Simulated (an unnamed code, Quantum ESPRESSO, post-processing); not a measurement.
### Ballistic transmission: Bi chain with a Cl atom bridging one bond

The cell holds 9 atoms: 8 Bi and 1 Cl. Cell: a = 7.500 Å, b = 7.500 Å, c = 23.400 Å, α = 90.0°, β = 90.0°, γ = 90.0°. Regions: left lead, 4 atoms (4 Bi); channel, 1 atom (1 Cl); right lead, 4 atoms (4 Bi). Vacuum lies along a and b. The structure is stacked along c, and the current runs across the ab planes.

```yaml
method: plane-wave DFT, PBE, GBRV ultrasoft pseudopotentials (and 2 further levels or steps)
program: Quantum ESPRESSO 7.5, the unnamed code and post-processing
settings_of_one_run: cutoff 34 Ry, smearing, Marzari-Vanderbilt smearing, smearing width 0.01 Ry, SCF threshold 1.00e-7 Ry, gbrv-pbe-1.5 potentials, 1×1×3 k-mesh, mpi ranks 2, pools 1, omp threads 1
notes: This run has no spin polarisation although its electron count is odd. The geometry is as built, not relaxed, and the leads are short. Spin-orbit coupling is left out; depending on the atoms that carry the levels of interest, it can split and shift them by tenths of an eV to an eV or more.
conductance_by_pwcond_in_doubt: 1.34 G₀
conductance_by_dft: 1.35 G₀
```

pwcond (PBE, GBRV ultrasoft) gives 1.34 G₀ and the unnamed code (PAW) 1.35 G₀ a cell at the Fermi level; the pwcond value is in doubt, since it shows channel counts that the second code doesn't bear out, a failure of the reduced basis or of the integration along z. No independent third code was run.

Measured cost of this study's runs, whether or not they are used above (PBE, Bi8Cl, 9 atoms), on shared hosts:

| program | run | k-mesh | cutoff | hardware | wall time |
| --- | --- | --- | --- | --- | --- |
| unnamed code | SCF and transmission | 1×1×4 | 420 eV | 2 threads of Arm Neoverse V2 | 91 s |

Each time is that of one step. Some steps read the files of earlier runs, which need not all be listed here.

[Logs are printed without paths, hosts, clocks, repeated set-up lines and the standing remarks that a program may print on its own settings, such as how far it seeks lower states.]

[Hosts, paths, dates, database ids (printed as entryN), source tags and the programs' standing remarks are cut or masked in the printed files.]

[Maps of the electrostatic potential energy from the unnamed code leave out the sawtooth potential of an applied field or a dipole correction, so their vacuum need not be flat; planar profiles and work functions include it.]
